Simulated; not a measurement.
# What other settings do to the phonons of NaTe3I (built on the sites of a database entry of KIO3)

Aim: a phonon run on NaTe3I (built on the sites of a database entry of KIO3) at the usual settings, then tests of other inputs against it.

Main program and level: unnamed code; DFT PBE+D4, scalar-relativistic, plane waves, PAW.

This is a report of a sequence of runs, with most program output left out.

The structure was built from a prototype and need not be the compound's stable phase.

**1. The starting structure**

The structure is trigonal, space group R3m (No. 160). The conventional cell has a = 8.550 Å, b = 8.550 Å, c = 9.494 Å, α = 90.00°, β = 90.00°, γ = 120.00°. Na has 1 I at 2.92 Å and 3 Te at 3.18 Å nearest. Nearest to I lie 1 Na at 2.92 Å. Nearest to Te lie 2 Te at 2.83 Å and 1 Na at 3.18 Å. Farther neighbours and most contacts between anions are not listed.

**2. Modes at Γ**

The cell comes from relaxations at this level that are not shown. The zone centre comes first: it holds the modes that light can see, as far as symmetry allows. No field response is asked.

The input, input.yaml:

```yaml
crystal:
  lattice:
    - [4.2751730163, 2.4682741648, 3.164554825]
    - [-4.2751730163, 2.4682741648, 3.164554825]
    - [0.0, -4.9365427106, 3.1645592078]
  atoms:
    - { symbol: Na, position: [0.0303492098, 0.0303492098, 0.0303492098] }
    - { symbol: I, position: [0.7226307282, 0.7226307282, 0.7226307282] }
    - { symbol: Te, position: [0.4278235127, 0.0962730368, 0.4278235127] }
    - { symbol: Te, position: [0.4278235127, 0.4278235127, 0.0962730368] }
    - { symbol: Te, position: [0.0962730368, 0.4278235127, 0.4278235127] }
kpoints:
  mp_grid: { grid: [6, 6, 6] }
hamiltonian:
  xc: pbe
  dispersion: d4
scf:
  occupations: { method: gaussian, width: 0.01 }
output:
  eigenvalues: true
phonons:
  method: dfpt
```

Command:

```bash
> dft run input.yaml --threads 8 --pin off --max-ram 14336MiB --backend cpu --events-out ev --progress --plain --runs-dir out
```

Run time: 97 s. Hardware: 8 threads of Arm Neoverse V2, shared host; peak memory 3.3 GiB; 12 min of CPU time.

This step gave:

```
gap on the k-mesh                                       : 0.1726 eV
volume per atom                                         : 40.07 Å³
sum-rule residual before enforcement                    : 5.49e-5 eV/Å²
point group                                             : 3m
highest optical mode at the zone centre (no LO-TO term) : 230.3 cm⁻¹
lowest optical zone-centre mode                         : -31.66 cm⁻¹
```

Without the LO-TO term. Patterns of degenerate modes are one choice out of their space. The modes at Γ (shares of kinetic energy by element, %) (negative means imaginary):

| mode | frequency (cm⁻¹) | symmetry | Na % | I % | Te % |
| --- | --- | --- | --- | --- | --- |
| 1 | -31.7 | A2 | 0 | 0 | 100 |
| 2 | -27.1 | E | 40 | 13 | 48 |
| 3 | -27.1 | E | 40 | 13 | 48 |
| 4 | 0.0 | acoustic | 4 | 24 | 72 |
| 5 | 0.0 | acoustic | 4 | 24 | 72 |
| 6 | 0.0 | acoustic | 4 | 24 | 72 |
| 7 | 61.9 | E | 15 | 56 | 29 |
| 8 | 61.9 | E | 15 | 56 | 29 |
| 9 | 70.2 | E | 41 | 7 | 52 |
| 10 | 70.2 | E | 41 | 7 | 52 |
| 11 | 74.3 | A1 | 2 | 72 | 27 |
| 12 | 132.0 | E | 0 | 1 | 99 |
| 13 | 132.0 | E | 0 | 1 | 99 |
| 14 | 188.7 | A1 | 8 | 0 | 91 |
| 15 | 230.3 | A1 | 86 | 4 | 10 |

Displacements in mode 1 (-31.7 cm⁻¹), the largest set to 1:
```
Na1  0.00  0.00  0.00
I2   0.00  0.00  0.00
Te3 -0.50 -0.87  0.00
Te4  1.00  0.00  0.00
Te5 -0.50  0.87  0.00
```

Displacements in mode 15 (230.3 cm⁻¹), the largest set to 1:
```
Na1  0.00  0.00  1.00
I2   0.00  0.00 -0.09
Te3 -0.07  0.04 -0.03
Te4  0.00 -0.08 -0.03
Te5  0.07  0.04 -0.03
```

Before it was imposed, the acoustic sum rule was missed by 5.5e-5 eV/Å². Small misses are needed for a sound result but don't prove that mesh and cutoff are converged. The lowest optical mode is imaginary, 31.7i cm⁻¹, so the energy falls along it.

**3. The dispersion**

Stability and thermal properties need the whole zone. Linear response on a 2×2×2 q mesh gives force constants as far as a supercell of that size would.

Changes to input.yaml since step 2:

```diff
@@ -22 +22,8 @@
   method: dfpt
+  qmesh: [2, 2, 2]
+  temperatures: { t_max: 1000, t_step: 50 }
+  qpath:
+    path:
+      - [[0.0, 0.0, 0.0], [0.5, 0.0, 0.0], [0.5, -0.5, 0.5], [0.44062736, -0.55937264, 0.44062736]]
+      - [[0.44062736, 0.44062736, 0.44062736], [0.0, 0.0, 0.0], [0.5, -0.5, 0.0]]
+    npoints: 10
```

The job ended after 7.3 min (8 threads; peak memory 3 GiB; 56 min of CPU time).

Numbers from this step:

```
sum-rule residual before enforcement                    : 5.81e-5 eV/Å²
lowest frequency on the path                            : -37.61 cm⁻¹
highest frequency on the path or at a solved wavevector : 240.4 cm⁻¹
lowest mode on the q mesh (acoustic modes at Γ apart)   : -36.96 cm⁻¹
```

Frequencies (cm⁻¹) solved at each irreducible wavevector; negative means imaginary. Frequencies by wavevector, by row:

| q in reciprocal lattice units | star | mode 1 | mode 2 | mode 3 | mode 4 | mode 13 | mode 14 | mode 15 |
| --- | --- | --- | --- | --- | --- | --- | --- | --- |
| 0 0 0 | 1 | -31.7 | -27.1 | -27.1 | 0 | 132 | 188.7 | 230.3 |
| 0 0 -0.5 | 3 | -35 | -28.5 | -17.8 | 16.7 | 140.8 | 190.4 | 232.8 |
| 0 -0.5 -0.5 | 3 | -37 | -21.6 | -12.8 | 7.2 | 138.4 | 190.6 | 230.7 |
| -0.5 -0.5 -0.5 | 1 | -36 | -15.2 | -15.2 | 17.8 | 131.2 | 189.8 | 233.8 |

Symmetry leaves 4 wavevectors to solve. The lowest mode among them, the acoustic zeros apart, lies at q = (0, -0.5, -0.5) and is imaginary, 37.0i cm⁻¹, so the energy falls along it.

**4. Test: three SCF iterations**

The change under test: three SCF iterations. The ground state may not be reached. Against the base run the input also has no q mesh.

input.yaml, the sections that differ from step 3:

```yaml
scf:
  occupations: { method: gaussian, width: 0.01 }
  max_iter: 3
phonons:
  method: dfpt
# crystal, kpoints, hamiltonian, output: as in step 3
```

The job ended after 12 s (8 threads; peak memory 1.1 GiB).

The fault put into the input: too few SCF iterations.

**5. Test: SCF threshold 1e-07 eV**

The change under test: SCF threshold 1e-07 eV. Left out, the threshold of a response run is 1e-10 eV or tighter, since second derivatives need a tighter ground state than energies do; the typed value is looser.

Changes to input.yaml since step 4:

```diff
@@ -18,3 +18,3 @@
   occupations: { method: gaussian, width: 0.01 }
-  max_iter: 3
+  convergence: { dr2_threshold: 1.0e-07 }
 output:
@@ -23 +23,8 @@
   method: dfpt
+  qmesh: [2, 2, 2]
+  temperatures: { t_max: 1000, t_step: 50 }
+  qpath:
+    path:
+      - [[0.0, 0.0, 0.0], [0.5, 0.0, 0.0], [0.5, -0.5, 0.5], [0.44062736, -0.55937264, 0.44062736]]
+      - [[0.44062736, 0.44062736, 0.44062736], [0.0, 0.0, 0.0], [0.5, -0.5, 0.0]]
+    npoints: 10
```

Wall time 6.8 min (8 threads); peak memory 3 GiB.

The run was cut off at the time limit after its SCF cycle had converged; no result of it is taken.

The program's message: “Warning: rende”

**6. Summary of results**

| Item | Value |
| --- | --- |
| highest optical mode at the zone centre (no LO-TO term), base | 230 cm⁻¹ |
| lowest optical zone-centre mode, base | -31.7 cm⁻¹ |

What this shows: With three SCF iterations the run did not converge: too few SCF iterations. With SCF threshold 1e-07 eV the run was stopped at its time limit after 407 s, which says nothing on the setting. The base run itself has imaginary modes: it ran to its end, but the structure is not a minimum. The program warns that the interpolation holds no quadrupole term, so branches close to Γ can be off in this crystal. Spin-orbit coupling is left out, which can matter for the heavy elements here. In the phonons the program treats the change of the C6 weights of the dispersion term with coordination only in part. The starting cell was built on a prototype and not taken from a measurement, so the phase need not exist. These are harmonic frequencies at zero temperature: anharmonic shifts, linewidths and thermal expansion are left out.

[Logs are printed without paths, hosts, clocks, repeated set-up lines and the standing remarks that a program may print on its own settings, such as how far it seeks lower states.]

[Hosts, paths, dates, database ids (printed as entryN), source tags and the programs' standing remarks are cut or masked in the printed files.]
